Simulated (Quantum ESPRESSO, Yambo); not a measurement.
# A GW chain in Yambo: Ti2CO2 (MXene monolayer), part 2 of 3

Wanted: ground state, empty states, screening and self-energy for Ti2CO2 (MXene monolayer).

Quantum ESPRESSO 7.5 and Yambo 5.3.0; PBE and many-body steps on it, plane waves. Known limits of the many-body steps: not at the basis limit.

So far. Step 2 (Ground state): The gap is indirect, with the least direct gap 0.31 eV higher. Step 3 (Bands along the symmetry lines): The gap is 0.345 eV, as in the run before at this level.

### 4. Empty states on the mesh, 6×6×1 mesh, 210 bands

Level of this step: DFT, PBE, plane waves, norm-conserving pseudopotentials (Quantum ESPRESSO).

The sums over transitions need many empty states on a uniform mesh; this step solves for them.

pw.in

```
&control
  calculation = 'nscf'
  prefix = 'x'
  outdir = 'o'
  pseudo_dir = 'pseudo'
/
&system
  ibrav = 0
  nat = 5
  ntyp = 3
  ecutwfc = 76.0
  nbnd = 210
  force_symmorphic = .true.
/
&electrons
  conv_thr = 1e-9
  electron_maxstep = 80
  diago_full_acc = .true.
  diago_thr_init = 5e-6
/
ATOMIC_SPECIES
  C 12.011 C.upf
  Ti 47.867 Ti.upf
  O 15.999 O.upf
CELL_PARAMETERS angstrom
  3.0291313401 -0.0000000000 0.0000000000
  -1.5145656700 2.6233046919 0.0000000000
  0.0000000000 0.0000000000 18.0000000000
ATOMIC_POSITIONS crystal
  C 0.0000000000 0.0000000000 0.5000000000
  Ti 0.3333333333 0.6666666667 0.5725987754
  Ti 0.6666666667 0.3333333333 0.4274012246
  O 0.6666666667 0.3333333333 0.6228030389
  O 0.3333333333 0.6666666667 0.3771969611
K_POINTS automatic
  6 6 1 0 0 0
```

Command:

```sh
$ OMP_NUM_THREADS=1 mpirun -n 4 pw.x -nk 4 -in pw.in > pw.out
```

What it wrote:

```text
[banner, memory and clock lines left out]
Program PWSCF v.7.5 starts

     Atomic positions and unit cell read from directory:
     o/x.save/

     Message from routine setup:
     using ibrav=0 with symmetry is DISCOURAGED, use correct ibrav instead

     G-vector sticks info

     bravais-lattice index     =            0
     lattice parameter (alat)  =       5.7242  a.u.
     unit-cell volume          =     965.2414 (a.u.)^3
     number of atoms/cell      =            5
     number of atomic types    =            3
     number of electrons       =        40.00
     number of Kohn-Sham states=          210
     kinetic-energy cutoff     =      76.0000  Ry
     charge density cutoff     =     304.0000  Ry
     Exchange-correlation= PBE
                           (   1   4   3   4   0   0   0)

     celldm(1)=   5.724229  celldm(2)=   0.000000  celldm(3)=   0.000000
     celldm(4)=   0.000000  celldm(5)=   0.000000  celldm(6)=   0.000000

     crystal axes: (cart. coord. in units of alat)
               a(1) = (   1.000000  -0.000000   0.000000 )
               a(2) = (  -0.500000   0.866025   0.000000 )
               a(3) = (   0.000000   0.000000   5.942298 )

     reciprocal axes: (cart. coord. in units 2 pi/alat)
               b(1) = (  1.000000  0.577350 -0.000000 )
               b(2) = (  0.000000  1.154701 -0.000000 )
               b(3) = ( -0.000000 -0.000000  0.168285 )
     Pseudo is Norm-conserving + core correction, Zval =  4.0
     Generated using ONCVPSP code by D. R. Hamann
     Using radial grid of 1248 points,  4 beta functions with:
     Pseudo is Norm-conserving + core correction, Zval = 12.0
     Generated using ONCVPSP code by D. R. Hamann
     Using radial grid of 1586 points,  6 beta functions with:
     Pseudo is Norm-conserving + core correction, Zval =  6.0
     Generated using ONCVPSP code by D. R. Hamann
     Using radial grid of  936 points,  5 beta functions with:
     C                 4.00    12.01100     C ( 1.00)
     Ti               12.00    47.86700     Ti( 1.00)
     O                 6.00    15.99900     O ( 1.00)

     12 Sym. Ops., with inversion, found

   Cartesian axes

     site n.     atom                  positions (alat units)
         1        C      tau(   1) = (   0.0000000   0.0000000   2.9711488  )
         2        Ti     tau(   2) = (  -0.0000000   0.5773503   3.4025523  )
         3        Ti     tau(   3) = (   0.5000000   0.2886751   2.5397453  )
         4        O      tau(   4) = (   0.5000000   0.2886751   3.7008810  )
         5        O      tau(   5) = (  -0.0000000   0.5773503   2.2414166  )

     number of k points=     7
                       cart. coord. in units 2pi/alat
        k(    1) = (   0.0000000   0.0000000   0.0000000), wk =   0.0555556
        k(    2) = (   0.0000000   0.1924501   0.0000000), wk =   0.3333333
        k(    3) = (   0.0000000   0.3849002   0.0000000), wk =   0.3333333
        k(    4) = (   0.0000000  -0.5773503   0.0000000), wk =   0.1666667
        k(    5) = (   0.1666667   0.2886751   0.0000000), wk =   0.3333333
        k(    6) = (   0.1666667   0.4811252   0.0000000), wk =   0.6666667
        k(    7) = (   0.3333333   0.5773503   0.0000000), wk =   0.1111111

     Dense  grid:    86337 G-vectors     FFT dimensions: (  32,  32, 192)

     The potential is recalculated from file :
     o/x.save/charge-density

     Starting wfcs are   32 randomized atomic wfcs +  178 random wfcs

     Band Structure Calculation

     End of band structure calculation

          k = 0.0000 0.0000 0.0000 ( 10733 PWs)   bands (ev):

   -56.9179 -56.8922 -33.2851 -33.0936 -32.9775 -32.9775 -32.9619 -32.9619
   -18.0579 -17.9765 -10.2613  -5.0778  -4.2624  -4.2624  -3.9146  -3.9146
    -3.6885  -0.3365   0.7887   0.7887   1.4387   1.4387   2.2502   2.2502
[...]
[... 15 further rows ...]
[...]
72.1241  72.1322

          k = 0.0000 0.1925 0.0000 ( 10750 PWs)   bands (ev):

[...]
[... 15 further rows ...]
[...]
70.7428  70.9956

          k = 0.0000 0.3849 0.0000 ( 10776 PWs)   bands (ev):

[...]
28.9459  29.3169  30.4296  30.6263  31.0888  31.6905  31.8029  32.1788
     [... 15 further rows ...]
    67.1157  67.4274  67.6699  67.6915  68.1011  68.1150  68.4023  68.4930
    68.7929  69.0088

          k = 0.0000-0.5774 0.0000 ( 10810 PWs)   bands (ev):

     [... further k-points ...]

     highest occupied, lowest unoccupied level (ev):     0.7887    1.1335

     XML data file, pseudopotentials, collected wavefunctions
```

It took 49 s on 4 MPI ranks of Arm Neoverse V1, shared host; peak memory 1 GiB.

This step gave:

| Property | Result |
| --- | --- |
| gap | 0.3448 eV |
| k of the valence top | 0, 0, 0 |
| k of the conduction bottom | 0, -0.5, 0 |
| least direct gap | 0.6500 eV |
| k points computed | 7 |
| lowest point of the top converged band, above the valence top | 64.9001 eV |

On this mesh the gap is 0.345 eV.

### 5. Conversion and set-up

This step: Yambo 5.3.0; conversion and set-up on PBE, plane waves, norm-conserving pseudopotentials.

The states are converted to the many-body program's format and the q mesh is built.

Command:

```sh
$ (cd o/x.save; p2y > p2y.log; mv SAVE ../..); yambo > setup.log
```

What it wrote:

```text
 Yambo, version 5.3.0

 [02] CORE Variables Setup
 =========================

  [02.01] Unit cells
  ==================

  Cell kind             :  HCP
  Atoms in the cell     :  C  Ti  O
  number of C  atoms    :  1
  number of Ti atoms    :  2
  number of O  atoms    :  2

  List of atomic masses
  Mass of C     :  12.01100
  Mass of Ti    :  47.86700
  Mass of O     :  15.99900

  List of atomic coordinates    : [cc]
  C1       :   0.00000   0.00000  17.00754  order 1
  Ti1       : -0.22322E-09   3.3049       19.477      order 2
  Ti2       :   2.86211   1.65244  14.53808  order 3
  O1       :   2.86211   1.65244  21.18469  order 4
  O2       : -0.22322E-09   3.3049       12.830      order 5

  Alat factors          :   5.72423   4.95733  34.01507 [a.u.]
  Direct lattice volume :  965.2414 [a.u.]
  Direct lattice vectors:  A[ 1 ]  A[ 2 ]  A[ 3 ]
   A[ 1 ]:  1.000000 -0.000000  0.000000  [iru]
   5.724229 -0.000000  0.000000  [cc]
   A[ 2 ]: -0.500000  1.000000  0.000000  [iru]
  -2.862114  4.957327  0.000000  [cc]
   A[ 3 ]:  0.000000  0.000000  1.000000  [iru]
    0.00000   0.00000  34.01507  [cc]

  Recip. lattice volume :  0.256983 [a.u.]
  Recip. lattice vectors:  B[ 1 ]  B[ 2 ]  B[ 3 ]
   B[ 1 ]:  1.000000  0.500000  0.000000  [iku]
   1.097648  0.633727 -0.000000  [cc]
   B[ 2 ]:  0.000000  1.000000  0.000000  [iku]
   0.000000  1.267454 -0.000000  [cc]
   B[ 3 ]:  0.000000  0.000000  1.000000  [iku]
  -0.000000 -0.000000  0.184718  [cc]

  [02.02] Symmetries
  ==================

  Inversion symmetry    : yes
  Spatial inversion     : yes
  Inversion index       :   7
  K-space Time-reversal : no
  Magnetic symmetries   : no
  Group table correct   : yes
  Symmetries units      :  [cc]

   [S  1]:   1.0000       0.0000       0.0000      0.12520E-16   1.0000       0.0000       0.0000       0.0000       1.0000
   [S  2]:   1.0000       0.0000       0.0000     -0.38120E-10  -1.0000       0.0000       0.0000       0.0000      -1.0000
   [S  3]: -0.500000  0.866025  0.000000 -0.866025 -0.500000  0.000000  0.000000  0.000000  1.000000
[...]
[S 11]:  0.500000  0.866025  0.000000  0.866025 -0.500000  0.000000  0.000000  0.000000  1.000000
   [S 12]:  0.500000 -0.866025  0.000000 -0.866025 -0.500000  0.000000  0.000000  0.000000  1.000000

  [02.03] Reciprocal space
  ========================

  nG shells         :   4184
  nG charge         :   86337
  nG WFs            :  13551
  nC WFs            :  10842
  G-vecs. in first 80 shells:  [ Number ]
    1   3   5   7   9  11  13  19  31
    33   45   57   69   71   83   85   97  109
   111  123  125  137  143  155  157  169  181
[...]
717   741   753   765   789   801   825   837
  ...
  Shell energy in first 80 shells:  [ mHa ]
[...]
4641.79      4866.35      4918.91      4930.43      5170.66      5277.18      5292.85      5527.54      5622.54
[...]
K/Q-points units:
  rlu = crystal or reduced units; cc = cartesian coordinates; iku = interal k-units

  K [1]          [rlu]:  0.000000  0.000000  0.000000
         WF components:  10733
  K [2]          [rlu]:  0.000000  0.166667  0.000000
         WF components:  10750
  K [3]          [rlu]:  0.000000  0.333333  0.000000
         WF components:  10776
  K [4]          [rlu]:  0.000000 -0.500000  0.000000
         WF components:  10810
  K [5]          [rlu]:  0.166667  0.166667  0.000000
         WF components:  10798
  K [6]          [rlu]:  0.166667  0.333333  0.000000
         WF components:  10835
  K [7]          [rlu]:  0.333333  0.333333  0.000000
         WF components:  10842

  [02.05] Energies & Occupations
  ==============================

  [X] === General ===
  [X] Electronic Temperature                        :  0.000000  0.000000 [eV K]
  [X] Bosonic    Temperature                        :  0.000000  0.000000 [eV K]
  [X] Finite Temperature mode                       : no
  [X] El. density                                   :  0.27965E+24 [cm-3]
  [X] Fermi Level                                   :  0.788701 [eV]

  [X] === Gaps and Widths ===
  [X] Conduction Band Min                           :  0.344791 [eV]
  [X] Valence Band Max                              :  0.000000 [eV]
  [X] Filled Bands                                  :  20
  [X] Empty Bands                                   :   21  210
  [X] Direct Gap                                    :  0.649980 [eV]
  [X] Direct Gap localized at k                     :  1
  [X] Indirect Gap                                  :  0.344791 [eV]
  [X] Indirect Gap between kpts                     :   1   4
  [X] Last valence band width                       :  2.814655 [eV]
  [X] 1st conduction band width                     :  0.804903 [eV]

  E @ K [1]:  [eV]
  -57.70660 -57.68091 -34.07382 -33.88232 -33.76621 -33.76621 -33.75057 -33.75057
[...]
occ @ K [1]
[...]
E @ K [2]:  [eV]
[...]
occ @ K [2]
[...]
E @ K [3]:  [eV]
[...]
occ @ K [3]
[...]
E @ K [4]:  [eV]
[...]
occ @ K [4]
[...]
E @ K [5]:  [eV]
[...]
occ @ K [5]
[...]
E @ K [6]:  [eV]
[...]
occ @ K [6]
[...]
E @ K [7]:  [eV]
[...]
occ @ K [7]
[...]
0.000000  0.000000  0.000000  0.000000  0.000000  0.000000  0.000000  0.000000
   0.000000  0.000000  0.000000  0.000000  0.000000  0.000000  0.000000  0.000000

 [03] Transferred momenta grid and indexing
 ==========================================

 IBZ Q-points                                      :   7
 BZ  Q-points                                      :   36

 K/Q-points units:
 rlu = crystal or reduced units; cc = cartesian coordinates; iku = interal k-units

 Q [1]          [rlu]:  0.000000  0.000000  0.000000
 Q [2]          [rlu]:  0.24094E-17  0.16667       0.0000
 Q [3]          [rlu]:  0.48188E-17  0.33333       0.0000
 Q [4]          [rlu]: -0.72281E-17 -0.50000       0.0000
 Q [5]          [rlu]:  0.166667  0.166667  0.000000
 Q [6]          [rlu]:  0.166667  0.333333  0.000000
 Q [7]          [rlu]:  0.333333  0.333333  0.000000

  [03.01] X indexes
  =================

   [03.01.01] Sigma indexes
   ========================

 [06] Game Over & Game summary
```

(Part 2 of 3 ends here.)

[Paths, hosts, dates, memory and timing lines, banners, echoed tables and standing remarks are left out of the program output.]

[Logs are printed without paths, hosts, clocks, repeated set-up lines and the standing remarks that a program may print on its own settings, such as how far it seeks lower states.]

[Runs of the session that timed out or met a known fault of the program may be left out.]

[Hosts, paths, dates, database ids (printed as entryN), source tags and the programs' standing remarks are cut or masked in the printed files.]
